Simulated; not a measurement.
# Simulated STM of 2 layers of LiF on Au(100), part 3 of 3

Wanted: filled- and empty-state images of 2 layers of LiF on Au(100).

Plane-wave DFT, PBE-D3(BJ), built-in PAW (the session's first sound run).

So far, work function, upper face (eV): step 2 (relaxation) 4.31; step 3 (band densities for the images) 4.36.

### 4. Varying the input

Level of this step: plane-wave DFT, PBE-D3(BJ), built-in PAW; Tersoff-Hamann images.

A run with a changed input: it repeats the earlier run that gave the images with kpoints.mp_grid.grid from [22, 22, 1] to [5, 5, 1]; its output block differs too.

input.yaml reads:

```yaml
crystal:
  lattice:
    - [2.84964033, 0.0, 0.0]
    - [0.0, 2.84964033, 0.0]
    - [0.0, 0.0, 27.735]
  atoms:
    - { symbol: Au, position: [0.5, 0.5, 0.3064719668] }
    - { symbol: Au, position: [0.0, 0.0, 0.3800252389] }
    - { symbol: Au, position: [0.5, 0.5, 0.4566616237] }
    - { symbol: Au, position: [0.0, 0.0, 0.5328159262] }
    - { symbol: F, position: [0.0, 0.0, 0.6359669775] }
    - { symbol: Li, position: [0.5, 0.5, 0.6369090114] }
    - { symbol: F, position: [0.5, 0.5, 0.709713736] }
    - { symbol: Li, position: [0.0, 0.0, 0.7068886926] }
kpoints:
  mp_grid: { grid: [5, 5, 1] }
hamiltonian:
  xc: pbe
  dispersion: d3bj
scf:
  occupations: { method: fermi_dirac, width: 0.05 }
  convergence: { dr2_threshold: 1.0e-09 }
  n_extra_bands: 18
efield:
  axis: 3
  dipole_correction: true
  ramp_position: 0.97
  ramp_width: 0.06
output:
  band_densities: [{ e_range: [-0.4, 0] }, { e_range: [0, 0.4] }]
  write_potential: true
  write_density: true
  volumetric_format: npy
basis:
  ecutwfc: "600 eV"
```

Started as:

```sh
> dft run input.yaml --threads 2 --pin off --max-ram 3072MiB --backend cpu --events-out ev --progress --plain --runs-dir out
```

Numbers of over 12 decimals in the logs are rounded to 6 here.

Log:

```text
[...]
Crystal: 8 atoms, lattice volume = 225.221 Å³
Basis set: ecut = 600 eV, 7523 PW (Γ)
Bands: 66, of which v1, the nominal top of the filled ones, is band 48 counted from 1 (47 counted from 0)
Symmetry: 8 space group operations
[...]
k-points: 6 of 25
[...]
SCF iter   1: F=—  HF=-54631.077924 eV  |F-HF|=—  |Δ(HF+E_count)|=         —  Δρ=3.53e-3  dr2=1.89e-1  ethr=1.77e-3  p=0.036 e·Å  D=2.86e-2 V/Å  ΔV_dip=-0.79 eV  dr2_dipole=1.14e-2  V_vac-E_F(+/−)=4.22/5.02 eV  ⟨swp⟩=7.3  Hψ=1751  notcnv=0  defer=33
[...]
SCF iter  12: F=-54631.063511 eV  HF=-54631.063511 eV  |F-HF|=3.49e-10  |Δ(HF+E_count)|=   1.96e-9  Δρ=5.70e-7  dr2=9.09e-10  ethr=1.04e-12  p=0.033 e·Å  D=2.68e-2 V/Å  ΔV_dip=-0.74 eV  dr2_dipole=5.40e-12  V_vac-E_F(+/−)=4.58/5.32 eV  ⟨swp⟩=17.2  Hψ=2182  notcnv=0
SCF 1 converged in 12 iterations: F = -54631.063511 eV  dr2 = 9.09e-10
[...]
SCF converged after 12 iterations
Free energy (F): -54631.063511 eV
[...]
Internal energy: -54631.044280 eV  (E = F + TS)
E sigma→0 (E₀):  -54631.053895 eV
Entropy (-TS):   -0.019231 eV (-2.404 meV/atom)
Fermi energy:    4.000883 eV
Dipole field:    D = 0.026849 V/Å  (p = 0.033417 e·Å, saw-weighted, corrected)
Work function:   Φ+ = 4.5751 eV   Φ− = 5.3198 eV
[...]
--- Band table (eV; the first three rows and the last of 6) ---
  k-point 0: bands = [... 44 lower, 1.9853, 2.4463, 2.5449, 2.5960, 2.5960, 3.8511, 5.5110, 7.7989, ... 14 higher]
  k-point 1: bands = [... 44 lower, 2.0400, 2.0746, 2.4000, 2.6051, 2.8219, 5.1017, 7.4145, 8.4918, ... 14 higher]
  k-point 2: bands = [... 44 lower, 2.2493, 2.4138, 2.5251, 2.8420, 4.4522, 6.4290, 7.1935, 7.6257, ... 14 higher]
  k-point 5: bands = [... 44 lower, 2.6991, 2.8073, 4.3257, 6.0465, 7.7278, 8.0572, 9.1560, 9.9957, ... 14 higher]
--- Band densities, each state counted as filled ---
  window                                       electrons  max residual (eV)  cut levels
  e_range: [-0.4, 0]                            1.040000             2.1e-6           0
  e_range: [0, 0.4]                             0.320000             6.2e-6           0
```

It took 21 s on 2 threads of Arm Neoverse N1, shared host; peak memory 0.65 GiB; 38 s of CPU time.

```csv
quantity,this run,earlier run,difference
"work function, upper face (eV)",4.575,4.359,0.22
"work function, lower face (eV)",5.320,5.094,0.23
dipole along the normal (e·Å),0.03342,0.03297,4.5e-4
decay constant at -0.4 V (Å⁻¹),1.095,1.085,0.0098
"corrugation at -0.4 V, setpoint from 3.5 Å (Å)",0.04520,0.04316,0.0020
decay constant at +0.4 V (Å⁻¹),1.678,1.086,0.59
"corrugation at +0.4 V, setpoint from 3.5 Å (Å)",0.6887,0.04077,0.65
```

What moves beyond 0.01 in its unit (for the dipole 0.5 % and 5e-5 e·Å, for corrugations under 0.1 Å a tenth of their size): corrugation at +0.4 V, setpoint from 3.5 Å (+0.648 Å), decay constant at +0.4 V (+0.592 Å⁻¹), work function, lower face (+0.226 eV), work function, upper face (+0.216 eV) and dipole along the normal (+0.000448 e·Å).

The change shows in the results, which are not taken further.

### 5. A changed input

Another changed input: it repeats the earlier run that gave the images with scf.occupations.method from fermi_dirac to gaussian and scf.occupations.width from 0.05 to 0.3; its output block differs too.

Changes to input.yaml since step 4:

```diff
@@ -15,3 +15,3 @@
 kpoints:
-  mp_grid: { grid: [5, 5, 1] }
+  mp_grid: { grid: [22, 22, 1] }
 hamiltonian:
@@ -20,3 +20,3 @@
 scf:
-  occupations: { method: fermi_dirac, width: 0.05 }
+  occupations: { method: gaussian, width: 0.3 }
   convergence: { dr2_threshold: 1.0e-09 }
```

Log:

```text
[...]
Crystal: 8 atoms, lattice volume = 225.221 Å³
Basis set: ecut = 600 eV, 7523 PW (Γ)
Bands: 66, of which v1, the nominal top of the filled ones, is band 48 counted from 1 (47 counted from 0)
Symmetry: 8 space group operations
[...]
k-points: 78 of 484
[...]
SCF iter   1: F=—  HF=-54631.135570 eV  |F-HF|=—  |Δ(HF+E_count)|=         —  Δρ=3.03e-3  dr2=2.56e-1  ethr=1.77e-3  p=0.036 e·Å  D=2.86e-2 V/Å  ΔV_dip=-0.79 eV  dr2_dipole=1.27e-2  V_vac-E_F(+/−)=3.89/4.68 eV  ⟨swp⟩=9.6  Hψ=24741  notcnv=0  defer=91
[...]
SCF iter  10: F=-54631.117590 eV  HF=-54631.117590 eV  |F-HF|=3.64e-11  |Δ(HF+E_count)|=   2.17e-9  Δρ=2.43e-7  dr2=1.99e-10  ethr=1.04e-12  p=0.033 e·Å  D=2.65e-2 V/Å  ΔV_dip=-0.74 eV  dr2_dipole=1.72e-11  V_vac-E_F(+/−)=4.36/5.09 eV  ⟨swp⟩=15.6  Hψ=24357  notcnv=0
SCF 1 converged in 10 iterations: F = -54631.117590 eV  dr2 = 1.99e-10
[...]
SCF converged after 10 iterations
Free energy (F): -54631.117590 eV
[...]
Internal energy: -54631.062724 eV  (E = F + TS)
E sigma→0 (E₀):  -54631.090157 eV
Entropy (-TS):   -0.054866 eV (-6.858 meV/atom)
Fermi energy:    4.252848 eV
Dipole field:    D = 0.026508 V/Å  (p = 0.032994 e·Å, saw-weighted, corrected)
Work function:   Φ+ = 4.3584 eV   Φ− = 5.0937 eV
[...]
--- Band table (eV; the first three rows and the last of 78) ---
  k-point 0: bands = [... 44 lower, 1.8984, 2.3368, 2.4359, 2.5059, 2.5059, 3.8149, 5.4755, 7.8339, ... 14 higher]
  k-point 1: bands = [... 44 lower, 2.0015, 2.2900, 2.4082, 2.4551, 2.5266, 3.9099, 5.6136, 7.8705, ... 14 higher]
  k-point 2: bands = [... 44 lower, 2.0903, 2.1914, 2.3371, 2.3949, 2.5505, 4.1577, 5.9836, 7.9798, ... 14 higher]
  k-point 77: bands = [... 44 lower, 3.2290, 3.2336, 6.6281, 6.6281, 8.8591, 8.8591, 9.7821, 9.7965, ... 14 higher]
--- Band densities, each state counted as filled ---
  window                                       electrons  max residual (eV)  cut levels
  e_range: [-0.4, 0]                            0.495868             5.3e-6           0
  e_range: [0, 0.4]                             0.578512             3.7e-5           0
```

Elapsed: 3.8 min, on 2 threads; peak memory 2 GiB.

```csv
quantity,this run,earlier run,difference
"work function, upper face (eV)",4.358,4.359,-5.1e-4
"work function, lower face (eV)",5.094,5.094,2.1e-5
dipole along the normal (e·Å),0.03299,0.03297,2.4e-5
decay constant at -0.4 V (Å⁻¹),1.085,1.085,-5.0e-4
"corrugation at -0.4 V, setpoint from 3.5 Å (Å)",0.04204,0.04316,-0.0011
decay constant at +0.4 V (Å⁻¹),1.086,1.086,-4.1e-4
"corrugation at +0.4 V, setpoint from 3.5 Å (Å)",0.04156,0.04077,7.9e-4
```

Nothing in the table moves by 0.01 in its unit (for the dipole 0.5 % and 5e-5 e·Å).

The change did no harm here.

### 6. Results

* work function: 4.36 eV
* filled states, sample bias -0.05 V, setpoint the mean density at 3.5 Å: corrugation 0.065 Å, highest over F
* filled states, sample bias -0.4 V, setpoint the mean density at 3.5 Å: corrugation 0.043 Å, highest over F
* filled states, sample bias -1.2 V, setpoint the mean density at 3.5 Å: corrugation 0.056 Å, highest over F
* empty states, sample bias +0.05 V, setpoint the mean density at 3.5 Å: corrugation 0.11 Å, highest over F
* empty states, sample bias +0.4 V, setpoint the mean density at 3.5 Å: corrugation 0.041 Å, highest over F
* empty states, sample bias +1.2 V, setpoint the mean density at 3.5 Å: corrugation 0.078 Å, highest over F

**Reading.** The bright spots lie over F in the filled states and over F in the empty states, with corrugations from 0.041 to 0.11 Å. Between 3 and 5 Å the density falls as exp(−2κz) with κ from 1.07 to 1.48 Å⁻¹, so the current drops by a factor of 8.5 to 19 per ångström. Windows of 0.1 eV or less hold few states of the mesh, so their images are sensitive to sampling. The Tersoff-Hamann model takes an s-wave tip and leaves out forces between tip and sample. The metal is strained in the plane to fit the layer, and one registry was run. Spin-orbit coupling is left out, which matters for the bands of elements this heavy.

[Logs are printed without paths, hosts, clocks, repeated set-up lines and the standing remarks that a program may print on its own settings, such as how far it seeks lower states.]

[Hosts, paths, dates, database ids (printed as entryN), source tags and the programs' standing remarks are cut or masked in the printed files.]
